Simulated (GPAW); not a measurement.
**A Ag chain with a Pd atom on top of one atom: transmission at several levels**

Aim: T(E), conductance and thermopower of a Ag chain with a Pd atom on top of one atom, and what cheaper settings cost in accuracy.

Program: GPAW 26.7.0. Level of theory: GPAW LCAO, PAW setups; Landauer transmission from Green's functions with principal layers (ASE), zero bias. Results are calculated unless marked as measured.

**1. The structure**

The cell holds 14 atoms: 13 Ag and 1 Pd. Its edges and angles: a = 9.000 Å, b = 9.000 Å, c = 34.580 Å, α = 90.0°, β = 90.0°, γ = 90.0°. Regions: left lead, 6 atoms (6 Ag); channel, 2 atoms (1 Ag and 1 Pd); right lead, 6 atoms (6 Ag). Vacuum lies along a and b. The structure is stacked along c, and the current runs across the ab planes.

Coordinates:

```cif
data_structure
_symmetry_space_group_name_H-M 'P 1'
_symmetry_Int_Tables_number 1
_cell_length_a 9.0000
_cell_length_b 9.0000
_cell_length_c 34.5800
_cell_angle_alpha 90.000
_cell_angle_beta 90.000
_cell_angle_gamma 90.000
_cell_volume 2800.98
loop_
_atom_site_label
_atom_site_type_symbol
_atom_site_fract_x
_atom_site_fract_y
_atom_site_fract_z
_atom_site_occupancy
Ag1 Ag 0.50000 0.50000 0.03846 1
Ag2 Ag 0.50000 0.50000 0.11538 1
Ag3 Ag 0.50000 0.50000 0.19231 1
Ag4 Ag 0.50000 0.50000 0.26923 1
Ag5 Ag 0.50000 0.50000 0.34615 1
Ag6 Ag 0.50000 0.50000 0.42308 1
Ag7 Ag 0.50000 0.50000 0.50000 1
Pd8 Pd 0.77286 0.50000 0.50000 1
Ag9 Ag 0.50000 0.50000 0.57692 1
Ag10 Ag 0.50000 0.50000 0.65385 1
Ag11 Ag 0.50000 0.50000 0.73077 1
Ag12 Ag 0.50000 0.50000 0.80769 1
Ag13 Ag 0.50000 0.50000 0.88462 1
Ag14 Ag 0.50000 0.50000 0.96154 1
```

**2. GPAW, dzp**

The script solves lead and junction separately, takes H and S in the orbital basis, and joins semi-infinite leads through their self-energies; the dzp basis is the working standard.

Input file run.py:

```python
import json
import numpy as np
from ase import Atoms
from ase.transport.calculators import TransportCalculator
from gpaw import GPAW, FermiDirac
from gpaw.lcao.tools import get_lcao_hamiltonian
from scipy.linalg import eigh

# The junction with lead layers at both ends, along the third cell vector
device = Atoms(
    ['Ag', 'Ag', 'Ag', 'Ag', 'Ag', 'Ag', 'Ag', 'Pd', 'Ag', 'Ag', 'Ag', 'Ag', 'Ag', 'Ag'],
    positions=[
        [4.50000, 4.50000, 1.33000],
        [4.50000, 4.50000, 3.99000],
        [4.50000, 4.50000, 6.65000],
        [4.50000, 4.50000, 9.31000],
        [4.50000, 4.50000, 11.97000],
        [4.50000, 4.50000, 14.63000],
        [4.50000, 4.50000, 17.29000],
        [6.95570, 4.50000, 17.29000],
        [4.50000, 4.50000, 19.95000],
        [4.50000, 4.50000, 22.61000],
        [4.50000, 4.50000, 25.27000],
        [4.50000, 4.50000, 27.93000],
        [4.50000, 4.50000, 30.59000],
        [4.50000, 4.50000, 33.25000]],
    cell=[[9.0, 0.0, 0.0], [0.0, 9.0, 0.0], [0.0, 0.0, 34.58]],
    pbc=True)

# One principal layer of the lead: the first 4 atoms of the device
lead = Atoms(
    ['Ag', 'Ag', 'Ag', 'Ag'],
    positions=[
        [4.50000, 4.50000, 1.33000],
        [4.50000, 4.50000, 3.99000],
        [4.50000, 4.50000, 6.65000],
        [4.50000, 4.50000, 9.31000]],
    cell=[[9.0, 0.0, 0.0], [0.0, 9.0, 0.0], [0.0, 0.0, 10.64]],
    pbc=True)

settings = dict(mode='lcao', basis='dzp', xc='PBE', h=0.2,
                occupations=FermiDirac(0.1), maxiter=250,
                mixer=dict(beta=0.1, nmaxold=8, weight=100.0),
                convergence=dict(density=0.0001))
energies = np.arange(-2, 2 + 1e-9, 0.05)
eta = 0.0001
n1, n2 = 1, 1
# k and -k transmit alike, so half of the mesh across the current serves
mesh = [(i, j) for i in range(n1) for j in range(n2) if (i, j) <= (-i % n1, -j % n2)]
weights = np.array([1 if (i, j) == (-i % n1, -j % n2) else 2 for i, j in mesh]) / (n1 * n2)

# [... helper functions left out ...]
fermi_lead = ground_state(lead, (1, 1, 11), 'lead.txt')
fermi_device = ground_state(device, (1, 1, 3), 'device.txt')
# [... loop over the mesh left out, but for ...]
        # Shift the lead onto the potential of the device's first layer
        shift = ((H[:, 0, 0] - H0[:, 0, 0]) / S0[0, 0]).real.mean()
# [...]
kT = 8.617333e-5 * 300
bias = [0.1, 0.2, 0.5, 1.0, 1.5, 2.0]
# [... integrals and printing left out ...]
```

On the command line:

```console
$ OMP_NUM_THREADS=1 OPENBLAS_NUM_THREADS=1 python run.py
```

Log:

```text
basis functions: device 378, principal layer 108
Fermi level: lead -3.7843 eV, device -3.6459 eV; lead shifted by -0.0023 eV
largest coupling past the next layer 3.56e-05 eV, largest misfit of the first layer 0.051 eV
  E-E_F (eV)   T (one spin)  [channel counts left out]
    -2.000    7.9334e-01
    -1.950    5.9192e-01
    -1.900    4.0067e-01
    -1.850    2.1988e-01
    -1.800    5.8498e-02
    -1.750    6.9228e-06
    -1.700    3.0755e-03
    -1.650    9.1301e-03
    -1.600    1.9897e-07
    -1.550    3.2239e-07
    -1.500    6.6527e-08
    -1.450    6.3595e-08
    -1.400    6.3485e-08
    -1.350    6.4271e-08
    -1.300    6.5622e-08
    -1.250    6.7387e-08
[...]
1.650    6.3073e-01
     1.700    8.0134e-01
     1.750    8.8398e-01
     1.800    9.2677e-01
     1.850    9.5058e-01
     1.900    9.6476e-01
     1.950    9.7366e-01
     2.000    9.7948e-01
conductance at 300 K: 0.95377 G0 a cell; thermopower 0.661 uV/K
current from the zero-bias T(E) at 0.1 V: 7.3914 uA
current from the zero-bias T(E) at 0.2 V: 14.793 uA
current from the zero-bias T(E) at 0.5 V: 36.867 uA
current from the zero-bias T(E) at 1.0 V: 64.796 uA
current from the zero-bias T(E) at 1.5 V: 89.576 uA
current from the zero-bias T(E) at 2.0 V: 124.9 uA
```

It took 86 s on 1 thread of Arm Neoverse V2, shared host; peak memory 1.3 GiB.

Numbers from this step:

| Quantity | Value |
| --- | --- |
| conductance | 0.9538 G₀ |
| largest coupling past the next principal layer | 3.56e-5 eV |
| largest misfit of the first principal layer | 0.05063 eV |
| shift that aligns the lead | -0.002323 eV |
| basis functions of the junction | 378 |
| basis functions of a principal layer | 108 |
| transmission at the Fermi level (one spin) | 0.9531 |

One spin. The transmission, zone mean by energy, zero at the Fermi level:

```
energy (eV)  transmission, zone mean
      -2.00                    0.793
      -1.85                    0.220
      -1.70                  0.00308
      -1.60                   2.0e-7
      -1.45                   6.4e-8
      -1.30                   6.6e-8
      -1.15                   6.4e-8
      -1.05                    0.952
      -0.90                    0.995
      -0.75                    0.745
      -0.60                    0.153
      -0.50                    0.275
      -0.45                    0.926
      -0.35                   0.0102
      -0.25                    0.995
      -0.20                    0.989
      -0.05                    0.958
       0.00                    0.953
       0.05                    0.950
       0.20                    0.942
       0.35                    0.936
       0.50                    0.931
       0.60                    0.928
       0.75                    0.923
       0.90                    0.916
       1.05                    0.901
       1.15                    0.881
       1.30                    0.804
       1.45                    0.462
       1.60                    0.304
       1.70                    0.801
       1.85                    0.951
       2.00                    0.979
```

Not self-consistent under bias; the bias window is split evenly. The current through one cell, from the zero-bias transmission by bias:

```
bias (V)  current through one cell, from the zero-bias transmission (μA)
   0.100                                                            7.39
   0.200                                                            14.8
   0.500                                                            36.9
   1.000                                                            64.8
   1.500                                                            89.6
   2.000                                                             125
```

Table of transmission of the three most open eigenchannels by energy, zero at the Fermi level:

```
energy (eV)  channel 1  channel 2  channel 3
      -2.00      0.387      0.243      0.163
      -1.90      0.215      0.132     0.0539
      -1.80     0.0315     0.0206    0.00637
      -1.70    0.00308     6.0e-8    2.1e-11
      -1.55     3.2e-7     4.0e-9    2.0e-11
      -1.45     6.4e-8    1.9e-11          0
      -1.35     6.4e-8    1.7e-11          0
      -1.25     6.7e-8    1.3e-11          0
      -1.15     6.3e-8    6.7e-11    1.3e-12
      -1.05      0.952     3.5e-6    2.6e-10
      -0.90      0.995     3.1e-8    9.5e-12
      -0.80      0.899     4.0e-8    1.6e-11
      -0.70      0.522     4.5e-8    1.8e-11
      -0.60      0.153     4.8e-8    1.9e-11
      -0.50      0.275     4.9e-8    1.9e-11
      -0.40      0.695     4.8e-8    1.9e-11
      -0.25      0.995     5.2e-8    1.9e-11
      -0.15      0.975     5.3e-8    1.9e-11
      -0.05      0.958     5.3e-8    1.9e-11
       0.00      0.953     5.3e-8    1.9e-11
       0.05      0.950     5.4e-8    1.9e-11
       0.15      0.944     5.4e-8    1.9e-11
       0.25      0.940     5.5e-8    1.9e-11
       0.40      0.934     5.5e-8    1.9e-11
       0.50      0.931     5.5e-8    1.9e-11
       0.60      0.928     5.6e-8    1.9e-11
       0.70      0.925     5.6e-8    1.9e-11
       0.80      0.921     5.6e-8    1.9e-11
       0.90      0.916     5.7e-8    1.9e-11
       1.05      0.901     5.7e-8    1.9e-11
       1.15      0.881     5.7e-8    1.9e-11
       1.25      0.840     5.7e-8    1.8e-11
       1.35      0.745     5.7e-8    1.8e-11
       1.45      0.462     5.6e-8    1.8e-11
       1.55    0.00538     7.9e-8    1.9e-11
       1.70      0.801     5.9e-8    1.8e-11
       1.80      0.927     5.8e-8    1.8e-11
       1.90      0.965     5.8e-8    1.8e-11
       2.00      0.979     5.8e-8    1.8e-11
```

Couplings past the next layer reach 3.6e-5 eV, small enough to drop; the matrix elements of the cell's first layer differ from the bulk lead's by up to 0.051 eV. That layer keeps its own values in the calculation, and only beyond it is the lead taken as perfect. The Fermi levels of lead and junction count from different zeros of potential, one for each periodic cell; with both set to zero, the small remaining shift is what aligns them. By hand: G = 0.9538 × 77.48 μS = 73.9 μS, a resistance of 13.5 kΩ; at 0.1 V a linear junction would pass 7.39 μA, and the integral over the bias window gives 7.39 μA.

**3. GPAW, szp: basis = "szp(dzp)"**

One radial function a shell plus polarisation makes the matrices smaller; the question is what that costs.

Edit run.py of step 2 so:

```diff
@@ -40,3 +40,3 @@
 
-settings = dict(mode='lcao', basis='dzp', xc='PBE', h=0.2,
+settings = dict(mode='lcao', basis='szp(dzp)', xc='PBE', h=0.2,
                 occupations=FermiDirac(0.1), maxiter=250,
```

Log:

```text
basis functions: device 210, principal layer 60
Fermi level: lead -3.7331 eV, device -3.6207 eV; lead shifted by 0.0020 eV
largest coupling past the next layer 3.56e-05 eV, largest misfit of the first layer 0.060 eV
  E-E_F (eV)   T (one spin)  [channel counts left out]
    -2.000    8.5107e-01
    -1.950    6.6601e-01
    -1.900    4.8637e-01
    -1.850    3.1247e-01
    -1.800    1.4849e-01
    -1.750    7.7841e-03
    -1.700    3.2203e-06
    -1.650    1.7886e-03
    -1.600    2.6805e-03
    -1.550    1.3418e-07
    -1.500    2.0702e-07
    -1.450    1.4422e-07
    -1.400    1.4461e-07
    -1.350    1.4633e-07
    -1.300    1.4886e-07
    -1.250    1.5231e-07
[...]
1.650    1.9880e-02
     1.700    1.7315e-01
     1.750    5.5828e-01
     1.800    7.7564e-01
     1.850    8.7622e-01
     1.900    9.2552e-01
     1.950    9.5183e-01
     2.000    9.6695e-01
conductance at 300 K: 0.96344 G0 a cell; thermopower 0.6595 uV/K
current from the zero-bias T(E) at 0.1 V: 7.466 uA
current from the zero-bias T(E) at 0.2 V: 14.94 uA
current from the zero-bias T(E) at 0.5 V: 37.305 uA
current from the zero-bias T(E) at 1.0 V: 65.99 uA
current from the zero-bias T(E) at 1.5 V: 89.136 uA
current from the zero-bias T(E) at 2.0 V: 122.74 uA
```

Run time: 54 s. Hardware: 1 thread; peak memory 1.3 GiB.

Numbers from this step:

```yaml
conductance: 0.9634 G₀
largest_misfit_of_the_first_principal_layer: 0.06019 eV
shift_that_aligns_the_lead: 0.002010 eV
basis_functions_of_the_junction: 210
basis_functions_of_a_principal_layer: 60
transmission_at_the_fermi_level_one_spin: 0.9629
```

One spin. Table of transmission, zone mean by energy, zero at the Fermi level:

```
energy (eV)  transmission, zone mean
      -2.00                    0.851
      -1.90                    0.486
      -1.80                    0.148
      -1.70                   3.2e-6
      -1.55                   1.3e-7
      -1.45                   1.4e-7
      -1.35                   1.5e-7
      -1.25                   1.5e-7
      -1.15                   1.6e-7
      -1.05                    0.741
      -0.90                    0.990
      -0.80                    0.707
      -0.70                    0.203
      -0.60                   0.0577
      -0.50                    0.960
      -0.40                    0.124
      -0.25                    0.995
      -0.15                    0.982
      -0.05                    0.968
       0.00                    0.963
       0.05                    0.959
       0.15                    0.953
       0.25                    0.949
       0.40                    0.943
       0.50                    0.939
       0.60                    0.937
       0.70                    0.935
       0.80                    0.932
       0.90                    0.930
       1.05                    0.922
       1.15                    0.913
       1.25                    0.897
       1.35                    0.864
       1.45                    0.789
       1.55                    0.571
       1.70                    0.173
       1.80                    0.776
       1.90                    0.926
       2.00                    0.967
```

Not self-consistent under bias; the bias window is split evenly. Table of current through one cell, from the zero-bias transmission by bias:

```
bias (V)  current through one cell, from the zero-bias transmission (μA)
   0.100                                                            7.47
   0.200                                                            14.9
   0.500                                                            37.3
   1.000                                                            66.0
   1.500                                                            89.1
   2.000                                                             123
```

The transmission of the three most open eigenchannels by energy, zero at the Fermi level:

```
energy (eV)  channel 1  channel 2  channel 3
     -2.000      0.407      0.263      0.181
     -1.800     0.0827     0.0516     0.0142
     -1.600    0.00268     1.4e-7          0
     -1.400     1.4e-7          0          0
     -1.200     1.6e-7          0          0
     -1.000      0.879     5.6e-8          0
     -0.800      0.707     1.2e-7          0
     -0.600     0.0577     1.3e-7          0
     -0.400      0.124     1.3e-7          0
     -0.200      0.993     1.4e-7          0
      0.000      0.963     1.4e-7          0
      0.200      0.951     1.5e-7          0
      0.400      0.943     1.5e-7          0
      0.600      0.937     1.5e-7          0
      0.800      0.932     1.5e-7          0
      1.000      0.925     1.5e-7          0
      1.200      0.906     1.6e-7          0
      1.400      0.835     1.6e-7          0
      1.600      0.315     1.6e-7          0
      1.800      0.776     1.6e-7          0
      2.000      0.967     1.6e-7          0
```

The conductance, 0.963 G₀, lies 1.0 % above that of the dzp run.

**4. GPAW, sz: basis = "sz(dzp)"**

The minimal basis is the cheapest rung: no second zeta and no polarisation.

Edit run.py of step 3 so:

```diff
@@ -40,3 +40,3 @@
 
-settings = dict(mode='lcao', basis='szp(dzp)', xc='PBE', h=0.2,
+settings = dict(mode='lcao', basis='sz(dzp)', xc='PBE', h=0.2,
                 occupations=FermiDirac(0.1), maxiter=250,
```

Log:

```text
basis functions: device 168, principal layer 48
Fermi level: lead -3.7330 eV, device -3.6240 eV; lead shifted by 0.0008 eV
largest coupling past the next layer 3.59e-05 eV, largest misfit of the first layer 0.035 eV
  E-E_F (eV)   T (one spin)  [channel counts left out]
    -2.000    9.9100e-01
    -1.950    8.3481e-01
    -1.900    6.8478e-01
[...]
1.950    9.2909e-01
     2.000    9.5208e-01
conductance at 300 K: 0.95737 G0 a cell; thermopower 0.7462 uV/K
current from the zero-bias T(E) at 0.1 V: 7.4192 uA
current from the zero-bias T(E) at 0.2 V: 14.847 uA
current from the zero-bias T(E) at 0.5 V: 36.933 uA
current from the zero-bias T(E) at 1.0 V: 64.325 uA
current from the zero-bias T(E) at 1.5 V: 86.734 uA
current from the zero-bias T(E) at 2.0 V: 120.17 uA
```

Elapsed: 50 s, on 1 thread; peak memory 1.2 GiB.

Numbers from this step:

```yaml
conductance: 0.9574 G₀
largest_coupling_past_the_next_principal_layer: 3.59e-5 eV
largest_misfit_of_the_first_principal_layer: 0.03462 eV
shift_that_aligns_the_lead: 7.51e-4 eV
basis_functions_of_the_junction: 168
basis_functions_of_a_principal_layer: 48
transmission_at_the_fermi_level_one_spin: 0.9568
```

One spin. Transmission, zone mean against energy, zero at the Fermi level:

energy (eV), transmission, zone mean and a bar:
```
    -2.00      0.991 ##############################
    -1.90      0.685 #####################
    -1.80      0.425 #############
    -1.70      0.225 #######
    -1.55      0.225 #######
    -1.50      0.889 ###########################
    -1.45      0.065 ##
    -1.35      0.000 
    -1.25      0.000 
    -1.15      0.000 
    -1.05      0.919 ############################
    -0.95      0.993 ##############################
    -0.90      0.971 #############################
    -0.80      0.688 #####################
    -0.70      0.213 ######
    -0.60      0.040 #
    -0.50      0.768 #######################
    -0.45      0.824 #########################
    -0.40      0.424 #############
    -0.25      0.992 ##############################
    -0.20      0.992 ##############################
    -0.15      0.979 ##############################
    -0.05      0.962 #############################
     0.00      0.957 #############################
     0.05      0.953 #############################
     0.15      0.946 #############################
     0.25      0.941 ############################
     0.40      0.934 ############################
     0.50      0.930 ############################
     0.60      0.927 ############################
     0.70      0.924 ############################
     0.80      0.922 ############################
     0.90      0.918 ############################
     1.05      0.910 ###########################
     1.15      0.900 ###########################
     1.25      0.883 ###########################
     1.35      0.850 ##########################
     1.45      0.780 ########################
     1.55      0.594 ##################
     1.70      0.030 #
     1.80      0.656 ####################
     1.90      0.888 ###########################
     2.00      0.952 #############################
```

The conductance, 0.957 G₀, lies 0.4 % above that of the dzp run.

**5. revPBE in the dzp basis: xc = "revPBE"**

Back in the dzp basis, the functional changes from PBE to revPBE, to set the spread between functionals beside that between bases.

Edit run.py of step 4 so:

```diff
@@ -40,3 +40,3 @@
 
-settings = dict(mode='lcao', basis='sz(dzp)', xc='PBE', h=0.2,
+settings = dict(mode='lcao', basis='dzp', xc='revPBE', h=0.2,
                 occupations=FermiDirac(0.1), maxiter=250,
```

Log:

```text
basis functions: device 378, principal layer 108
Fermi level: lead -3.6275 eV, device -3.4916 eV; lead shifted by -0.0027 eV
largest coupling past the next layer 3.58e-05 eV, largest misfit of the first layer 0.050 eV
  E-E_F (eV)   T (one spin)  [channel counts left out]
    -2.000    5.8420e-01
    -1.950    3.7655e-01
    -1.900    1.7524e-01
[...]
1.950    9.7104e-01
     2.000    9.7772e-01
conductance at 300 K: 0.95401 G0 a cell; thermopower 0.6834 uV/K
current from the zero-bias T(E) at 0.1 V: 7.3933 uA
current from the zero-bias T(E) at 0.2 V: 14.797 uA
current from the zero-bias T(E) at 0.5 V: 36.886 uA
current from the zero-bias T(E) at 1.0 V: 64.724 uA
current from the zero-bias T(E) at 1.5 V: 89.452 uA
current from the zero-bias T(E) at 2.0 V: 124.67 uA
```

Run time: 79 s. Hardware: 1 thread; peak memory 1.3 GiB.

This step gave:

```yaml
conductance: 0.9540 G₀
largest_coupling_past_the_next_principal_layer: 3.58e-5 eV
largest_misfit_of_the_first_principal_layer: 0.05005 eV
shift_that_aligns_the_lead: -0.002675 eV
basis_functions_of_the_junction: 378
basis_functions_of_a_principal_layer: 108
transmission_at_the_fermi_level_one_spin: 0.9533
```

The conductance equals that of the dzp run to 0.2 %.

**6. Cost and result by level**

Times are for 1 thread of Arm Neoverse V2, shared host. Results by setting:

```
no.         run  conductance (G₀)  time  memory (GiB)
  1         dzp            0.9538  86 s           1.3
  2         szp            0.9634  54 s           1.3
  3          sz            0.9574  50 s           1.2
  4  dzp revPBE            0.9540  79 s           1.3
```

(Continued in part 2 of 2.)

[Logs are printed without paths, hosts, clocks, repeated set-up lines and the standing remarks that a program may print on its own settings, such as how far it seeks lower states.]

[Hosts, paths, dates, database ids (printed as entryN), source tags and the programs' standing remarks are cut or masked in the printed files.]
